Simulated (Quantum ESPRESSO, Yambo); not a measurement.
# BaBrF (1T monolayer (Janus)): G0W0 with Yambo, start to end, part 3 of 3

How does a plane-wave GW calculation on BaBrF (1T monolayer (Janus)) run from the first input to the gap?

Quantum ESPRESSO 7.5 and Yambo 5.3.0; PBE and many-body steps on it, plane waves. Known limits of the many-body steps: not at the basis limit; no spin-orbit coupling.

So far. Step 3 (Bands along the symmetry lines): The gap is 4.288 eV, as in the run before at this level. Step 4 (Empty states on the mesh, 6×6×1 mesh, 381 bands): On this mesh the gap is 4.288 eV.

## 6. Screening and self-energy, 6×6×1 mesh, 186 bands, screening to 108.8 eV

Now the one-shot GW correction: screening in the RPA, then the self-energy of the levels asked for.

This step: G0W0 on PBE, plane waves, norm-conserving pseudopotentials.

Contents of gw2.in:

```
HF_and_locXC
gw0
dyson
ppa
em1d
rim_cut
rim_w
RandQpts= 3000000
RandGvec= 100 RL
CUTGeo= "slab z"
RandGvecW= 9 RL
EXXRLvcs= 76 Ry
VXCRLvcs= 304 Ry
Chimod= "HARTREE"
% BndsRnXp
 1 | 186 |
%
NGsBlkXp= 8 Ry
% LongDrXp
 1 | 1 | 0 |
%
% GbndRnge
 1 | 186 |
%
DysSolver= "n"
ExtendOut
PPAPntXp= 27.21138 eV
% QPkrange
 1 | 1 | 16 | 19 |
%
```

Started as:

```bash
$ OMP_NUM_THREADS=1 mpirun -n 4 yambo -F gw2.in -J gw2 -C gw2 > gw2.log
```

The log of the run:

```text
 Yambo, version 5.3.0

 [02] CORE Variables Setup
 =========================

  [... cell, symmetries and grids as in the set-up ...]

  [02.05] Energies & Occupations
  ==============================

  [X] === General ===
  [X] Electronic Temperature                        :  0.000000  0.000000 [eV K]
  [X] Bosonic    Temperature                        :  0.000000  0.000000 [eV K]
  [X] Finite Temperature mode                       : no
  [X] El. density                                   :  0.12414E+24 [cm-3]
  [X] Fermi Level                                   : -3.033962 [eV]

  [X] === Gaps and Widths ===
  [X] Conduction Band Min                           :  4.287880 [eV]
  [X] Valence Band Max                              :  0.000000 [eV]
  [X] Filled Bands                                  :  17
  [X] Empty Bands                                   :    18   381
  [X] Direct Gap                                    :  4.287880 [eV]
  [X] Direct Gap localized at k                     :  1
  [X] Indirect Gap                                  :  4.287880 [eV]
  [X] Indirect Gap between kpts                     :  1  1
  [X] Last valence band width                       :  0.327376 [eV]
  [X] 1st conduction band width                     :  0.952795 [eV]

 [03] Transferred momenta grid and indexing
 ==========================================

 IBZ Q-points                                      :   7
 BZ  Q-points                                      :   36

 K/Q-points units:
 rlu = crystal or reduced units; cc = cartesian coordinates; iku = interal k-units

 Q [1]          [rlu]:  0.000000  0.000000  0.000000
 Q [2]          [rlu]: -0.96719E-18  0.16667       0.0000
 Q [3]          [rlu]: -0.19344E-17  0.33333       0.0000
 Q [4]          [rlu]:  0.29016E-17 -0.50000       0.0000
 Q [5]          [rlu]:  0.166667  0.166667  0.000000
 Q [6]          [rlu]:  0.166667  0.333333  0.000000
 Q [7]          [rlu]:  0.333333  0.333333  0.000000

 [04] Coloumb potential Random Integration (RIM)
 ===============================================

 Performing RIM of v_slab

  [04.01] RIM initialization
  ==========================

  * Diagonal components only detected *

  8 x (sBL volume)        :  0.029823 [a.u.]
  sBZ random points       :  3000000
  Points outside the sBZ  :  24001124
  RL volume               :  0.134204 [a.u.]
  Integrated volume       :  0.134197 [a.u.]

  [04.02] RIM integrals
  =====================

  Gamma point sphere radius             :  0.033794 [a.u.]
  Points outside the sphere             :  2398760
  [Int_sBZ(q=0) 1/q^2]*(Vol_sBZ)^(-1/3) =:  7.434101
                                 should be <:  7.795600

  Summary of Coulomb integrals for non-metallic bands |Q|[au] RIM/Bare

  Q [1] 0.100000E-4 0.953628 * Q [2] 0.143925 0.973537
  Q [5] 0.249285 1.016814 * Q [3] 0.287849 1.018724
  Q [6] 0.380789 1.016049 * Q [4] 0.431774 1.013908
  Q [7] 0.498569 1.010881
  Non-periodic chartesian directions : none
  Optical renormalization            :  30.23562 [au]
  Polarizability dimension           : length

 [05] Coloumb potential CutOffslab
 =================================

 Cut directionsZ
 Slab Cutoff:Z
 Symmetry test passed : yes

 [WARNING] [Xp] User bands 1-186 break level degeneracy

 [06] Dipoles
 ============

  [06.01] Setup: observables and procedures
  =========================================

 [07] Dynamic Dielectric Matrix (PPA)
 ====================================

 [WR./gw2//ndb.pp]---------------------------------------------------------------
  Brillouin Zone Q/K grids (IBZ/BZ)                :    7   36    7   36
  RL vectors                                       :  24341 [WF]
  Coulomb cutoff potential                         : slab z
  Electronic Temperature                           :  0.000000 [K]
  Bosonic    Temperature                           :  0.000000 [K]
  PPA    diel. fun.  energies                      : Perdew, Burke & Ernzerhof(X)+Perdew, Burke & Ernzerhof(C)
  wavefunctions                                    : Perdew, Burke & Ernzerhof(X)+Perdew, Burke & Ernzerhof(C)
  Global Gauge                                     : length
  X matrix size                                    :   723
  X band range                                     :    1  186
  X e/h energy range                               : -1.000000 -1.000000 [eV]
  X Time ordering                                  : R
  X Hxc Kernel                                     : HARTREE
  X Drude frequency                                :  0.000000  0.000000
  X poles                                          :  100.0000 [o/o]
  RL vectors in the sum                            :  24341
  [r,Vnl] included                                 : yes
  Field direction                                  :  0.707107E-5  0.707107E-5   0.00000
  BZ energy Double Grid                            : no
  BZ energy DbGd points                            : 0
  BZ Q point size factor                           : -1.000000
  X Optical Averaged directions                    : none

 [08] Local Exchange-Correlation + Non-Local Fock
 ================================================

 [VXC] Plane waves :  165425
 [EXS] Plane waves :  20681

 QP @ state[ 1 ] K range:  1  1
 QP @ state[ 1 ] b range:  16  19

 [xc] Functional : Perdew, Burke & Ernzerhof(X)+Perdew, Burke & Ernzerhof(C)
 [xc] LIBXC used to calculate xc functional
  PP Number of Atomic Species                      :  3
  NLCC RL compoments                               :  165425
  PP Number of Atomic Species                      :  3
  NLCC RL compoments                               :  165425

 [xc] E_xc :  -20.90908 [Ha]
      E_xc :  -41.81817 [Ry]

  Local XC kind (lXC) : Perdew, Burke & Ernzerhof(X)+Perdew, Burke & Ernzerhof(C)
  Non-Local XC kind (nlXC) : Hartree-Fock

  Corrections @ K [1] :  [eV]
 <16|nlXC|16> = -19.76104  0.67632E-17 <16|lXC|16> = -14.56755 -0.17768E-31
 <17|nlXC|17> = -19.76104 -0.63867E-17 <17|lXC|17> = -14.56755  0.18882E-15
 <18|nlXC|18> = -2.105587 -0.26950E-19 <18|lXC|18> = -4.732753  0.21180E-24
 <19|nlXC|19> = -4.922280 -0.71681E-18 <19|lXC|19> = -8.909653 -0.30294E-25

 [09] Dyson equation: Newton solver
 ==================================

  [09.01] RIM-W interpolation
  ===========================

  [WARNING] RIM-W works only for 2D semiconductors with slab cutoff
  Found compatible q grid: 2D
  q_min[ 1 ]:  0.16667      0.16253E-11   0.0000     [rlu]
   0.166667  0.083333  0.000000 [iku]
  q_min[ 2 ]:  0.96719E-18  0.16667       0.0000     [rlu]
  -0.43287E-11  0.16667       0.0000     [iku]
  G-vectors :   9
  G-vectors loaded:   61
  Number of interpolated frequencies:  2

  Evaluating coefficients q = 0
  Evaluating coefficients q = 0

  [09.02] RIM-W integrals
  =======================

  8 x (sBL volume)        :  0.029823 [a.u.]
  sBZ random points       :  3000000
  Points outside the sBZ  :  24001124
  RL volume               :  0.134204 [a.u.]
  Integrated volume       :  0.134197 [a.u.]

  [09.03] RIM integrals
  =====================

  Comparison between head Wc = W - v averages: < Wc > [au] RIM-W/RIM

   < -Wc [Q = 1] > 0.907278E-2 0.501972E-5 * < -Wc [Q = 2] > 0.002502 0.002423
   < -Wc [Q = 3] > 0.553279E-3 0.545893E-3 * < -Wc [Q = 4] > 0.203564E-3 0.201900E-3
   < -Wc [Q = 5] > 0.775143E-3 0.763593E-3 * < -Wc [Q = 6] > 0.280062E-3 0.277684E-3
   < -Wc [Q = 7] > 0.140485E-3 0.139774E-3

  Comparison between head Wc = W - v averages: < Wc > [au] RIM-W/RIM

   < -Wc [G = 1,G`=0] > 0.907278E-2 0.501972E-5 * < -Wc [G = 2,G`=0] >-0.884610E-3  0.00000
   < -Wc [G = 3,G`=0] >-0.884698E-3  0.00000 * < -Wc [G = 4,G`=0] > 0.304060E-4  0.00000
   < -Wc [G = 5,G`=0] > 0.304171E-4  0.00000 * < -Wc [G = 6,G`=0] > 0.250662E-4  0.00000
   < -Wc [G = 7,G`=0] > 0.250500E-4  0.00000 * < -Wc [G = 8,G`=0] >-0.909162E-5  0.00000
   < -Wc [G = 9,G`=0] >-0.908983E-5  0.00000

 [10] G0W0 (W PPA)
 =================

 [  GW  ] Bands range     :    1  186
 [GW/PPA] G damping       :  0.100000 [eV]

 QP @ state[ 1 ] K range:  1  1
 QP @ state[ 1 ] b range:  16  19

  Sc/G bands                                       :    1  186
  Sc/G damping                                     :  0.100000 ev
  Sc bands terminator                              : no
  Sx RL components                                 :  20681

  QP @ state[ 1 ] K range                          :  1  1
  QP @ state[ 1 ] b range                          :  16  19
  GF energies kind                                 : Perdew, Burke & Ernzerhof(X)+Perdew, Burke & Ernzerhof(C)
  GF WF`s kind                                     : Perdew, Burke & Ernzerhof(X)+Perdew, Burke & Ernzerhof(C)
  Xs energies kind                                 : Perdew, Burke & Ernzerhof(X)+Perdew, Burke & Ernzerhof(C)
  Xs WF`s kind                                     : Perdew, Burke & Ernzerhof(X)+Perdew, Burke & Ernzerhof(C)

 [14] Game Over & Game summary
```

Hardware: 4 MPI ranks of Arm Neoverse V1, shared host.

Numbers from this step:

```
G0W0 gap on the points computed              : 8.033 eV
starting gap on the mesh                     : 4.288 eV
k of the valence top                         : 0, 0, 0
k of the conduction bottom                   : 0, 0, 0
least direct G0W0 gap on the computed points : 8.033 eV
Z at the valence top                         : 0.8388
Z at the conduction bottom                   : 0.9155
```

The gap on the mesh goes from 4.29 eV to 8.03 eV, a correction of +3.74 eV.

Limits: finite bands, cutoff and mesh; no spin-orbit coupling. v1 is the top filled band, c1 the lowest empty one. The levels before and after the correction (eV, zero at the valence-band top of each column):

```
           conduction bottom  valence top
Kohn-Sham               4.29         0.00
     G0W0               8.03         0.00
```

```
             level  energy (eV)
Kohn-Sham  Γ v2-v1        0.000
Kohn-Sham     Γ c1        4.288
Kohn-Sham     Γ c2        5.788
     G0W0  Γ v2-v1        0.000
     G0W0     Γ c1        8.033
     G0W0     Γ c2       10.110
```

## 7. Where the time went

Times are wall times on the hardware named with each run, good to a factor of about two.

```csv
step,time,memory (GiB)
ground state,31 s,0.88
bands along the symmetry lines,31 s,0.64
empty states on the mesh,4.2 min,2.9
```

## 8. Summary of results

```
PBE gap              : 4.29 eV, direct
G0W0 gap on the mesh : 8.03 eV
GW settings          : 6×6×1 mesh, 186 bands, screening to 108.8 eV, Godby-Needs plasmon pole
known limits         : not at the basis limit; no spin-orbit coupling
```

**Reading.** G0W0 moves the gap on the mesh from 4.29 eV to 8.03 eV (+3.74 eV), with Z of 0.84 and 0.92 at the edges. Only 1 of the mesh's irreducible points was corrected, so a valley elsewhere could overtake. The dearest step here is «screening and self-energy». Bands and cutoff are finite, so the gap is not at the basis limit. The miss can reach some tenths of an eV and take either sign; the mesh is an error of its own. In the G0W0 run levels were corrected at 1 k point alone, so a gap called «on the mesh» is the least over those, and an edge elsewhere would be missed. The many-body steps are scalar-relativistic: spin-orbit coupling is not in them.

[Paths, hosts, dates, memory and timing lines, banners, echoed tables and standing remarks are left out of the program output.]

[Logs are printed without paths, hosts, clocks, repeated set-up lines and the standing remarks that a program may print on its own settings, such as how far it seeks lower states.]

[Runs of the session that timed out or met a known fault of the program may be left out.]

[Hosts, paths, dates, database ids (printed as entryN), source tags and the programs' standing remarks are cut or masked in the printed files.]
